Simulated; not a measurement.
# Residual resistivity of an alloy: Al(111) with 4 layers of random Al-Mo, 2x2, part 2 of 2

Wanted: resistance against the alloy's length, first Al(111) with 4 layers of random Al-Mo, 2x2.

unnamed code; plane-wave DFT, PBE, PAW files; ballistic transport by layer matching (Landauer), zero bias; PAW set soft_1.

So far. Step 3 (With 8 alloy layers): Over the solved energies the transmission per spin lies between 1.29 and 1.33, out of 5.45 channels of the lead on average (up to 5.59). The log calls the step of a lead's potential too much.

### 4. With 12 alloy layers

In 12 layers a share of 0.75 of the sites is given to Mo at random. A fresh draw is used; the growth of the resistance with length is what counts.

System of this step: Al(111) with 12 layers of random Al-Mo, 2x2. The cell holds 72 atoms: 36 Al and 36 Mo. Cell: a = 5.725 Å, b = 5.725 Å, c = 42.068 Å, α = 90.0°, β = 90.0°, γ = 120.0°. It derives from Al. Regions: lead, 24 atoms (24 Al); scattering region, 48 atoms (36 Mo and 12 Al). The structure is stacked along c, and the current runs across the ab planes.

Input file input.yaml:

```yaml
crystal:
  lattice:
    - [5.7246940741, 0.0, 0.0]
    - [-2.862347037, 4.957730497, 0.0]
    - [0.0, 0.0, 42.0677382451]
  atoms:
    - { symbol: Al, position: [0.0, 0.0, 0.0277777778] }
    - { symbol: Al, position: [0.0, 0.5, 0.0277777778] }
    - { symbol: Al, position: [0.5, 0.0, 0.0277777778] }
    - { symbol: Al, position: [0.5, 0.5, 0.0277777778] }
    - { symbol: Al, position: [0.1666666667, 0.3333333333, 0.0833333333] }
    - { symbol: Al, position: [0.1666666667, 0.8333333333, 0.0833333333] }
    - { symbol: Al, position: [0.6666666667, 0.3333333333, 0.0833333333] }
    - { symbol: Al, position: [0.6666666667, 0.8333333333, 0.0833333333] }
    - { symbol: Al, position: [0.3333333333, 0.1666666667, 0.1388888889] }
    - { symbol: Al, position: [0.3333333333, 0.6666666667, 0.1388888889] }
    - { symbol: Al, position: [0.8333333333, 0.1666666667, 0.1388888889] }
    - { symbol: Al, position: [0.8333333333, 0.6666666667, 0.1388888889] }
    - { symbol: Mo, position: [0.0, 0.0, 0.1944444444] }
    - { symbol: Mo, position: [0.0, 0.5, 0.1944444444] }
    - { symbol: Mo, position: [0.5, 0.0, 0.1944444444] }
    - { symbol: Mo, position: [0.5, 0.5, 0.1944444444] }
    - { symbol: Mo, position: [0.1666666667, 0.3333333333, 0.25] }
    - { symbol: Mo, position: [0.1666666667, 0.8333333333, 0.25] }
    - { symbol: Al, position: [0.6666666667, 0.3333333333, 0.25] }
    - { symbol: Mo, position: [0.6666666667, 0.8333333333, 0.25] }
    - { symbol: Mo, position: [0.3333333333, 0.1666666667, 0.3055555556] }
    - { symbol: Mo, position: [0.3333333333, 0.6666666667, 0.3055555556] }
    - { symbol: Mo, position: [0.8333333333, 0.1666666667, 0.3055555556] }
    - { symbol: Mo, position: [0.8333333333, 0.6666666667, 0.3055555556] }
    - { symbol: Mo, position: [0.0, 0.0, 0.3611111111] }
    - { symbol: Al, position: [0.0, 0.5, 0.3611111111] }
    - { symbol: Mo, position: [0.5, 0.0, 0.3611111111] }
    - { symbol: Mo, position: [0.5, 0.5, 0.3611111111] }
    - { symbol: Mo, position: [0.1666666667, 0.3333333333, 0.4166666667] }
    - { symbol: Mo, position: [0.1666666667, 0.8333333333, 0.4166666667] }
    - { symbol: Mo, position: [0.6666666667, 0.3333333333, 0.4166666667] }
    - { symbol: Mo, position: [0.6666666667, 0.8333333333, 0.4166666667] }
    - { symbol: Mo, position: [0.3333333333, 0.1666666667, 0.4722222222] }
    - { symbol: Mo, position: [0.3333333333, 0.6666666667, 0.4722222222] }
    - { symbol: Mo, position: [0.8333333333, 0.1666666667, 0.4722222222] }
    - { symbol: Al, position: [0.8333333333, 0.6666666667, 0.4722222222] }
    - { symbol: Al, position: [0.0, 0.0, 0.5277777778] }
    - { symbol: Mo, position: [0.0, 0.5, 0.5277777778] }
    - { symbol: Al, position: [0.5, 0.0, 0.5277777778] }
    - { symbol: Al, position: [0.5, 0.5, 0.5277777778] }
    - { symbol: Mo, position: [0.1666666667, 0.3333333333, 0.5833333333] }
    - { symbol: Mo, position: [0.1666666667, 0.8333333333, 0.5833333333] }
    - { symbol: Mo, position: [0.6666666667, 0.3333333333, 0.5833333333] }
    - { symbol: Mo, position: [0.6666666667, 0.8333333333, 0.5833333333] }
    - { symbol: Mo, position: [0.3333333333, 0.1666666667, 0.6388888889] }
    - { symbol: Mo, position: [0.3333333333, 0.6666666667, 0.6388888889] }
    - { symbol: Mo, position: [0.8333333333, 0.1666666667, 0.6388888889] }
    - { symbol: Mo, position: [0.8333333333, 0.6666666667, 0.6388888889] }
    - { symbol: Al, position: [0.0, 0.0, 0.6944444444] }
    - { symbol: Al, position: [0.0, 0.5, 0.6944444444] }
    - { symbol: Mo, position: [0.5, 0.0, 0.6944444444] }
    - { symbol: Al, position: [0.5, 0.5, 0.6944444444] }
    - { symbol: Mo, position: [0.1666666667, 0.3333333333, 0.75] }
    - { symbol: Al, position: [0.1666666667, 0.8333333333, 0.75] }
    - { symbol: Mo, position: [0.6666666667, 0.3333333333, 0.75] }
    - { symbol: Mo, position: [0.6666666667, 0.8333333333, 0.75] }
    - { symbol: Al, position: [0.3333333333, 0.1666666667, 0.8055555556] }
    - { symbol: Mo, position: [0.3333333333, 0.6666666667, 0.8055555556] }
    - { symbol: Al, position: [0.8333333333, 0.1666666667, 0.8055555556] }
    - { symbol: Mo, position: [0.8333333333, 0.6666666667, 0.8055555556] }
    - { symbol: Al, position: [0.0, 0.0, 0.8611111111] }
    - { symbol: Al, position: [0.0, 0.5, 0.8611111111] }
    - { symbol: Al, position: [0.5, 0.0, 0.8611111111] }
    - { symbol: Al, position: [0.5, 0.5, 0.8611111111] }
    - { symbol: Al, position: [0.1666666667, 0.3333333333, 0.9166666667] }
    - { symbol: Al, position: [0.1666666667, 0.8333333333, 0.9166666667] }
    - { symbol: Al, position: [0.6666666667, 0.3333333333, 0.9166666667] }
    - { symbol: Al, position: [0.6666666667, 0.8333333333, 0.9166666667] }
    - { symbol: Al, position: [0.3333333333, 0.1666666667, 0.9722222222] }
    - { symbol: Al, position: [0.3333333333, 0.6666666667, 0.9722222222] }
    - { symbol: Al, position: [0.8333333333, 0.1666666667, 0.9722222222] }
    - { symbol: Al, position: [0.8333333333, 0.6666666667, 0.9722222222] }
kpoints:
  mp_grid: { grid: [5, 5, 1] }
hamiltonian:
  xc: pbe
  pseudopotentials: { kind: paw, paw: { folder: soft_1 } }
scf:
  occupations: { method: fermi_dirac, width: 0.1 }
output:
  transmission:
    leads: [[0, 4]]
    kmesh: [10, 10]
    e_range: [-0.05, 0.05]
    de: 0.05
  write_potential: true
  write_density: true
  volumetric_format: npy
```

Launch:

```
$ dft run input.yaml --threads 4 --pin off --max-ram 15360MiB --backend cpu --events-out ev --progress --plain --runs-dir out
```

Numbers of over 12 decimals in the logs are rounded to 6 here.

Output:

```text
[...]
Crystal: 72 atoms, lattice volume = 1193.945 Å³
Basis set: ecut = 420 eV, 23469 PW (Γ)
Bands: 378, of which v1, the nominal top of the filled ones, is band 306 counted from 1 (305 counted from 0)
Symmetry: 1 space group operations
[...]
k-points: 13 of 25 (time reversal used)
[...]
SCF iter   1: F=—  HF=-197799.879391 eV  |F-HF|=—  |Δ(HF+E_count)|=         —  Δρ=9.30e-2  dr2=5.23e2  ethr=3.10e-3  ⟨swp⟩=6.3  Hψ=18187  notcnv=0
[...]
SCF iter  11: F=-197761.473411 eV  HF=-197761.473411 eV  |F-HF|=1.07e-8  |Δ(HF+E_count)|=   5.88e-9  Δρ=2.56e-7  dr2=1.14e-8  ethr=1.63e-11  ⟨swp⟩=7.5  Hψ=10507  notcnv=0
SCF 1 converged in 11 iterations: F = -197761.473411 eV  dr2 = 1.14e-8
[...]
transmission: 346 of 3432 steps passed
transmission: 690 of 3432 steps passed
[...]
transmission: 3432 of 3432 steps passed
SCF converged after 11 iterations
Free energy (F): -197761.473411 eV
[...]
Internal energy: -197759.546076 eV  (E = F + TS)
E sigma→0 (E₀):  -197760.509743 eV
Entropy (-TS):   -1.927336 eV (-26.769 meV/atom)
Fermi energy:    13.584863 eV
[...]
--- Band table (eV; the first three rows and the last of 13) ---
  k-point 0: bands = [... 302 lower, 13.4883, 13.5566, 13.5985, 13.6578, 13.7166, 13.7521, 13.7557, 13.7874, ... 68 higher]
  k-point 1: bands = [... 302 lower, 13.4743, 13.4965, 13.5317, 13.5535, 13.5888, 13.6115, 13.6601, 13.6757, ... 68 higher]
  k-point 2: bands = [... 302 lower, 13.5628, 13.5847, 13.6035, 13.6296, 13.6578, 13.6994, 13.7324, 13.7509, ... 68 higher]
  k-point 12: bands = [... 302 lower, 13.4389, 13.4816, 13.5119, 13.5353, 13.5869, 13.6382, 13.6495, 13.6564, ... 68 higher]
--- Transmission ---
  basis      : 253 plane waves across, 66 finite elements along
  points     : 52, standing for a mesh of 10 x 10
[...]
channels       : 5.590000e0 a spin
[...]
junction   : crystal 0 to crystal 0, 0.70 to 40.43 Å
    transmission   : 8.869867e-1 a spin
[...]
```

It took 16 min on 4 threads of Arm Neoverse V2, shared host; peak memory 9.3 GiB; 59 min of CPU time.

This step gave:

* free energy: -197761.4734 eV
* energy at zero smearing: -197760.5097 eV
* Fermi energy: 13.58 eV
* transmission per spin nearest the Fermi level: 0.8870
* step of the lead's potential: 34.7 meV

Per spin. The transmission, zone mean by energy, zero at the Fermi level:

| energy (eV) | transmission, zone mean |
| --- | --- |
| -0.0500 | 0.946 |
| 0.0000 | 0.887 |
| 0.0500 | 0.887 |

Over the solved energies the transmission per spin lies between 0.887 and 0.946, out of 5.49 channels of the lead on average (up to 5.59). The log calls the step of a lead's potential too much.

### 5. Resistance against length

This step: plane-wave DFT, PBE, PAW files; ballistic transport by layer matching (Landauer), zero bias; residual resistivity from the slope of the area resistance, atoms on the host's lattice; PAW set soft_1.

Numbers from this step:

| Item | Value |
| --- | --- |
| resistivity | 84.31 µΩ cm |
| intercept | 0.8537 fΩ m² |
| scatter about the fit | 0.2177 fΩ m² |

Resistance, by row:

| run | length (Å) | T | channels N | RA (fΩ m²) |
| --- | --- | --- | --- | --- |
| n4 | 9.348 | 1.49 | 5.53 | 1.796 |
| n8 | 18.7 | 1.311 | 5.45 | 2.122 |
| n12 | 28.05 | 0.9068 | 5.49 | 3.372 |

Area resistance against length of the alloy:

| length of the alloy (Å) | area resistance (fΩ m²) |
| --- | --- |
| 9.35 | 1.80 |
| 18.70 | 2.12 |
| 28.05 | 3.37 |

The area resistance goes from 1.8 to 3.4 fΩ m² between 9.3 and 28.0 Å, a slope of 84 µΩ cm.

By hand from the end points: (3.372 − 1.796) fΩ m² / (28.05 − 9.35) Å = 84 µΩ cm, since 1 fΩ m² per Å is 1000 µΩ cm.

### 6. Results

```
resistivity from the slope  : 84.3 µΩ cm
area resistance over 9.35 Å : 1.80 fΩ m²
area resistance over 18.7 Å : 2.12 fΩ m²
area resistance over 28.0 Å : 3.37 fΩ m²
```

The slope gives 84 µΩ cm. The points scatter by 0.22 fΩ m² about the line, with one random draw a length in a 2x2 cell, so the slope is a rough value. The lead's own channel count moves between the runs (5.53, 5.45 and 5.49), which shifts RA and the slope too. Read with a model of isotropic scattering on a spherical Fermi surface and the lead's 1.5×10¹⁵ S/m², this slope means a mean free path near 5.9 Å (a rough figure, since the alloy's own channel count differs); over these lengths the model's slope is within 3 % of its bulk resistivity, though a free path of a few ångströms strains the picture. The atoms sit on the host's lattice, so scattering by size misfit is left out. With 75 % of Mo, whose own structure is another, this is a hypothetical phase. A lead's potential steps by up to 38 meV from period to period, which the log calls too much, so longer leads could move the result.

[Logs are printed without paths, hosts, clocks, repeated set-up lines and the standing remarks that a program may print on its own settings, such as how far it seeks lower states.]

[Hosts, paths, dates, database ids (printed as entryN), source tags and the programs' standing remarks are cut or masked in the printed files.]
